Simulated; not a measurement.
# Phonons of LiV in the B2 ordering

The plan: relax LiV in the B2 ordering, check its phonons, and, if the lattice is stable, compute its Eliashberg function and ρ(T).

Calculated with an electronic-structure code; DFT PBEsol, scalar-relativistic, plane waves, PAW.

This is a report of a sequence of runs, with most program output left out.

The structure was built from a prototype and need not be the compound's stable phase.

## Step 1: Starting point

The structure is cubic, space group Pm-3m (No. 221). Conventional cell: a = 3.272 Å, b = 3.272 Å, c = 3.272 Å, α = 90.00°, β = 90.00°, γ = 90.00°. Nearest to Li lie 8 V at 2.83 Å. Nearest to V lie 8 Li at 2.83 Å. Farther neighbours are not listed.

## Step 2: Rough relaxation

Large forces or a large pressure at the start call for a first relaxation with loose thresholds.

input.yaml reads:

```yaml
crystal:
  lattice:
    - [3.27188, 0.0, 0.0]
    - [0.0, 3.27188, 0.0]
    - [0.0, 0.0, 3.27188]
  atoms:
    - { symbol: Li, position: [0.0, 0.0, 0.0] }
    - { symbol: V, position: [0.5, 0.5, 0.5] }
kpoints:
  mp_grid: { grid: [6, 6, 6] }
hamiltonian:
  xc: pbesol
scf:
  occupations: { method: gaussian, width: 0.1 }
output:
  forces: true
  stress: true
  eigenvalues: true
relax:
  adjacent_minimum: "off"
  f_tol: 0.05
  max_steps: 80
  cell: { stress_tol: 0.5 }
```

Started as:

```
$ dft run input.yaml --threads 4 --pin off --max-ram 8192MiB --backend cpu --events-out ev --progress --plain --runs-dir out
```

The job ended after 1.3 s (4 threads of Arm Neoverse V2, shared host; peak memory 0.29 GiB; 3.7 s of CPU time).

This run has no spin polarisation, although V can carry a moment.

Step by step:

```csv
step,energy less that of the first step (eV),largest force component (eV/Å),pressure (GPa),volume (Å³)
1,0.0000,0.0000,-14.26,35.03
2,-0.3880,0.0000,-10.53,30.15
3,-0.5740,0.0000,-1.69,25.75
4,-0.5770,0.0000,0.22,25.15
5*,-0.5758,0.0000,0.22,25.15
```

Relaxation steps marked * repeat the geometry before them on a plane-wave basis chosen anew for their cell, so energy and pressure can jump there.

The run keeps the 48 symmetry operations that it works with, so distortions that break them were not tested.

```csv
"conventional cell, symmetrised",before,after,change
a (Å),3.272,2.930,-10.5 %
b (Å),3.272,2.930,-10.5 %
c (Å),3.272,2.930,-10.5 %
volume (Å³/atom),17.51,12.57,-28.2 %
```

The relaxed structure:

```xyz
2
Lattice="2.9298 0.0000 0.0000 0.0000 2.9298 0.0000 0.0000 0.0000 2.9298" Properties=species:S:1:pos:R:3 pbc="T T T"
Li    0.0000    0.0000    0.0000
V     1.4649    1.4649    1.4649
```

This step gave:

```
pressure          : 0.2197 GPa
volume per atom   : 12.57 Å³
metallic on mesh  : yes
gap on the k-mesh : 0 eV
```

The largest force is now zero by symmetry and the largest stress component 0.22 GPa.

## Step 3: Relaxing cell and atoms

Lattice constant and positions set the bands and the force constants, so the cell is relaxed first.

input.yaml reads:

```yaml
crystal:
  lattice:
    - [2.9297520396, 0.0, 0.0]
    - [0.0, 2.9297520396, 0.0]
    - [0.0, 0.0, 2.9297520396]
  atoms:
    - { symbol: Li, position: [0.0, 0.0, 0.0] }
    - { symbol: V, position: [0.5, 0.5, 0.5] }
kpoints:
  mp_grid: { grid: [10, 10, 10] }
hamiltonian:
  xc: pbesol
scf:
  occupations: { method: gaussian, width: 0.1 }
output:
  forces: true
  stress: true
  eigenvalues: true
  write_density: true
  write_potential: true
  elf: true
  volumetric_format: npy
relax:
  adjacent_minimum: "off"
  f_tol: 0.005
  max_steps: 80
  cell: { stress_tol: 0.05 }
```

Elapsed: 1.5 s, on 4 threads; peak memory 0.31 GiB; 4.6 s of CPU time.

Relaxation path:

```csv
step,energy less that of the first step (eV),largest force component (eV/Å),pressure (GPa),volume (Å³)
1,0.0000,0.0000,0.52,25.15
2,-0.0002,0.0000,0.05,25.29
3,-0.0002,0.0000,0.00,25.30
4,-0.0003,0.0000,0.00,25.30
```

The log counts 1 steps on a newly chosen plane-wave basis, not all of them marked here; energy and pressure can jump at such steps.

```csv
"conventional cell, symmetrised",before,after,change
a (Å),2.930,2.936,+0.2 %
b (Å),2.930,2.936,+0.2 %
c (Å),2.930,2.936,+0.2 %
volume (Å³/atom),12.57,12.65,+0.6 %
```

The relaxed structure:

```xyz
2
Lattice="2.9357 0.0000 0.0000 0.0000 2.9357 0.0000 0.0000 0.0000 2.9357" Properties=species:S:1:pos:R:3 pbc="T T T"
Li    0.0000    0.0000    0.0000
V     1.4679    1.4679    1.4679
```

This step gave:

| Property | Result |
| --- | --- |
| pressure | 9.68e-4 GPa |
| volume per atom | 12.65 Å³ |

ELF in the ac plane at fractional y = 0.500, with atoms of V within 0.2 Å of it. It is the smooth field of the valence electrons, not physical close to the nuclei.

Ten even steps from '_' (0.13) to '@' (0.76):
```
%%%%##**++==--------==++**##%%
%%##**==::............::==**##
##**==..____..::::..____..==**
**++::____..++####++..____::++
++==..__..++%%@@@@%%++..__..==
++--....++%%@@@@@@@@%%++....--
==--..::##@@@@@@@@@@@@##::..--
==--..::##@@@@@@@@@@@@##::..--
++--....++%%@@@@@@@@%%++....--
++==..__..++%%@@@@%%++..__..==
**++::____..++####++..____::++
##**==..____..::::..____..==**
%%##**==::............::==**##
%%%%##**++==--------==++**##%%
@@%%%%##**++++====++++**##%%%%
```
Columns run along a (2.9 Å), rows up along c (2.9 Å). Atoms in or near the plane, at fractional coordinates: V at (0.50, 0.50).

Electrostatic potential energy in the ac plane at fractional y = 0.500, with atoms of V within 0.2 Å of it. With pseudopotentials it is smooth inside the atoms' cores, unlike the true potential.

Ten even steps from '0' (-23 eV) to '9' (13 eV):
```
999999999999999
999998888889999
999886544568899
999863100136899
998630000003689
998510011001589
998400133100489
998400133100489
998510011001589
998630000003689
999863100136899
999886544568899
999998888889999
999999999999999
999999999999999
```
Columns run along a (2.9 Å; values clipped at the 3rd and 97th percentile), rows up along c (2.9 Å). Atoms in or near the plane, at fractional coordinates: V at (0.50, 0.50).

Valence density in the ac plane at fractional y = 0.500, with atoms of V within 0.2 Å of it. It is the smooth field of the valence electrons, not physical close to the nuclei.

Ten even steps from '_' (0 e/Å³) to '@' (15 e/Å³):
```
______________________________
______________________________
______________________________
______________....____________
__________..::----::..________
__________::++####++::________
________..--##@@@@##--..______
________..--##@@@@##--..______
__________::++####++::________
__________..::----::..________
______________....____________
______________________________
______________________________
______________________________
______________________________
```
Columns run along a (2.9 Å), rows up along c (2.9 Å). Atoms in or near the plane, at fractional coordinates: V at (0.50, 0.50).

The largest force is now zero by symmetry and the largest stress component 9.7e-4 GPa, small enough for phonons.

## Step 4: Lattice stability: q 2×2×2, k 6×6×6

Couplings are defined for a stable lattice alone, so phonons come first.

input.yaml reads:

```yaml
crystal:
  lattice:
    - [2.9357333223, 0.0, 0.0]
    - [0.0, 2.9357333223, 0.0]
    - [0.0, 0.0, 2.9357333223]
  atoms:
    - { symbol: Li, position: [0.0, 0.0, 0.0] }
    - { symbol: V, position: [0.5, 0.5, 0.5] }
kpoints:
  mp_grid: { grid: [6, 6, 6] }
hamiltonian:
  xc: pbesol
scf:
  occupations: { method: methfessel_paxton, width: 0.2 }
output:
  eigenvalues: true
phonons:
  method: dfpt
  qmesh: [2, 2, 2]
  temperatures: { t_max: 1000, t_step: 50 }
  qpath:
    path:
      - [[0.0, 0.0, 0.0], [0.0, 0.5, 0.0], [0.5, 0.5, 0.0], [0.0, 0.0, 0.0], [0.5, 0.5, 0.5], [0.0, 0.5, 0.0]]
      - [[0.5, 0.5, 0.5], [0.5, 0.5, 0.0]]
    npoints: 10
```

Run time: 5.3 s. Hardware: 4 threads; peak memory 0.41 GiB.

Numbers from this step:

```yaml
share_of_imaginary_modes_in_the_plain_interpolation_between_solved_wavevectors: 0.0076
highest_frequency_solved_or_plainly_interpolated: 506.1 cm⁻¹
```

Solved on the 2×2×2 mesh alone; all other wavevectors are interpolated. The phonon branches at the labelled points (cm⁻¹):

```csv
point,branch 1,branch 2,branch 3,branch 4,branch 5,branch 6
Γ,0,0,0,498,498,498
halfway,106,106,116,480,480,497
X,157,157,164,460,460,496
halfway,105,116,117,473,485,501
M,-50,52,52,485,506,506
halfway,-28,107,169,474,476,504
Γ,0,0,0,498,498,498
halfway,102,102,146,481,492,492
R,188,188,188,494,494,494
halfway,88,127,151,479,495,500
X,157,157,164,460,460,496
jump to R,188,188,188,494,494,494
halfway,128,136,136,490,501,501
M,-50,52,52,485,506,506
```

Lowest modes at the softest wavevector of the mesh. Modes at q = (0.000, 0.500, 0.500), with each element's share of the kinetic energy (negative means imaginary):

```csv
mode,frequency (cm⁻¹),Li %,V %
1,-50.5,0,100
2,51.6,12,88
3,51.6,12,88
4,485.4,100,0
5,506.0,88,12
6,506.0,88,12
```

Displacements in mode 1 (-50.5 cm⁻¹), the largest set to 1, in the home cell:
```
Li1  0.00  0.00  0.00
V2  -1.00  0.00  0.00
```

Displacements in mode 4 (485.4 cm⁻¹), the largest set to 1, in the home cell:
```
Li1 1.00 0.00 0.00
V2  0.00 0.00 0.00
```

Among the solved wavevectors the lowest mode, translations apart, is -50.5 cm⁻¹, imaginary.

## Step 5: Phonons by linear response: q 2×2×2, k 8×8×8

An imaginary mode on so few k-points may come from the sampling, so the phonons are repeated with another k mesh.

Edit input.yaml of step 4 so:

```diff
@@ -9,3 +9,3 @@
 kpoints:
-  mp_grid: { grid: [6, 6, 6] }
+  mp_grid: { grid: [8, 8, 8] }
 hamiltonian:
```

Run time: 8.7 s. Hardware: 4 threads; peak memory 0.46 GiB.

This step gave:

```yaml
zero_point_energy: 0.1116 eV/cell
share_of_imaginary_modes_in_the_plain_interpolation_between_solved_wavevectors: 0.0099
highest_frequency_solved_or_plainly_interpolated: 508.4 cm⁻¹
```

Solved on the 2×2×2 mesh alone; all other wavevectors are interpolated. Phonon branches along the path, in cm⁻¹:

```csv
point,branch 1,branch 2,branch 3,branch 4,branch 5,branch 6
Γ,0,0,0,494,494,494
halfway,103,103,112,478,478,492
X,152,152,159,461,461,490
halfway,109,112,113,473,486,500
M,24,52,52,485,508,508
halfway,-39,107,166,473,476,503
Γ,0,0,0,494,494,494
halfway,102,102,145,481,492,492
R,192,192,192,497,497,497
halfway,91,127,153,480,497,501
X,152,152,159,461,461,490
jump to R,192,192,192,497,497,497
halfway,137,139,139,491,503,503
M,24,52,52,485,508,508
```

Lowest modes at the softest wavevector of the mesh. The modes at q = (0.000, 0.500, 0.500) (shares of kinetic energy by element, %):

```csv
mode,frequency (cm⁻¹),Li %,V %
1,24.1,0,100
2,52.5,12,88
3,52.5,12,88
4,485.1,100,0
5,508.4,88,12
6,508.4,88,12
```

Displacements in mode 1 (24.1 cm⁻¹), the largest set to 1, in the home cell:
```
Li1  0.00  0.00  0.00
V2  -1.00  0.00  0.00
```

Displacements in mode 2 (52.5 cm⁻¹), the largest set to 1, in the home cell:
```
Li1  0.00 -1.00 -0.28
V2   0.00 -0.28 -1.00
```

The modes has structure finer than the step of the table below, so its rows give means over 25 cm⁻¹, whole bins alone (the curve runs from -50.6 to 534 cm⁻¹). Peaks (cm⁻¹: height): Li 500.5: 0.0880; V 107.4: 0.0280, 144.1: 0.0333, 500.5: 0.0072.

Phonopy on the run's constants, 19x19x19 mesh, Gaussian sigma 4.2 cm⁻¹. The modes by wavenumber; means over each step; values in 1/cm⁻¹/cell:

```csv
wavenumber (cm⁻¹),Li,V
-25,2.1e-4,0.00167
0,6.6e-5,5.1e-4
25,3.8e-4,0.00320
50,7.7e-4,0.00758
75,0.00123,0.0151
100,0.00131,0.0222
125,0.00120,0.0268
150,6.3e-4,0.0301
175,6.6e-5,0.00652
200,1.2e-6,3.3e-4
225,0,0
250,0,0
275,0,0
300,0,0
325,0,0
350,0,0
375,0,0
400,0,0
425,0,0
450,0.00170,1.6e-5
475,0.0521,0.00134
500,0.0596,0.00445
```

No LO-TO term; unit eigenvectors of the mass-weighted matrix. Modes at Γ, with each element's share of the kinetic energy:

```csv
mode,frequency (cm⁻¹),symmetry,Li %,V %
1,0.0,T1u,12,88
2,0.0,T1u,12,88
3,0.0,T1u,12,88
4,493.7,T1u,88,12
5,493.7,T1u,88,12
6,493.7,T1u,88,12
```

Displacements in mode 4 (493.7 cm⁻¹), the largest set to 1:
```
Li1  0.00  0.01  1.00
V2   0.00  0.00 -0.14
```

Among the solved wavevectors the lowest mode, translations apart, is 24.1 cm⁻¹, so these are real on this k mesh.

## Step 6: Resistivity: q 2×2×2, k 8×8×8, scattering 12×12×12

Phonons, couplings and the Boltzmann equation in one run.

Edit input.yaml of step 5 so:

```diff
@@ -25 +25,4 @@
     npoints: 10
+  electrical_resistivity:
+    mesh: [12, 12, 12]
+    temperatures: [20.0, 50.0, 77.0, 100.0, 150.0, 200.0, 300.0, 400.0, 600.0, 800.0]
```

Run time: 9.2 s. Hardware: 4 threads; peak memory 0.46 GiB.

The run ended with an error.

The program's message: “electrical resistivity: the mode of lowest frequency at the wavevector [0.0000, 0.2500, 0.2500] is imaginary, -38.57 cm⁻¹ (written negative): every mode at the wavevectors of the force constants' own …”

The run stops because a mode is imaginary on the scattering mesh, where no scattering rate is defined; denser k meshes, other smearings and, between solved wavevectors, finer q meshes show whether the instability is real.

## Step 7: What came out

| Quantity | Value |
| --- | --- |
| phonon run of the rows without a label of their own | PBEsol, q 2×2×2, k 8×8×8 |
| softest mode on the q mesh | 24.1 cm⁻¹ at q = (0, 0.5, 0.5) |
| highest frequency, solved or plainly interpolated | 508 cm⁻¹ |

**Reading.** The two phonon runs disagree on stability; they share the q mesh, so the k mesh decides it. The phonon runs are not spin-polarised. The structure was built by hand as an ordered model, and its stability against other phases was not tested.

[Logs are printed without paths, hosts, clocks, repeated set-up lines and the standing remarks that a program may print on its own settings, such as how far it seeks lower states.]

[Hosts, paths, dates, database ids (printed as entryN), source tags and the programs' standing remarks are cut or masked in the printed files.]
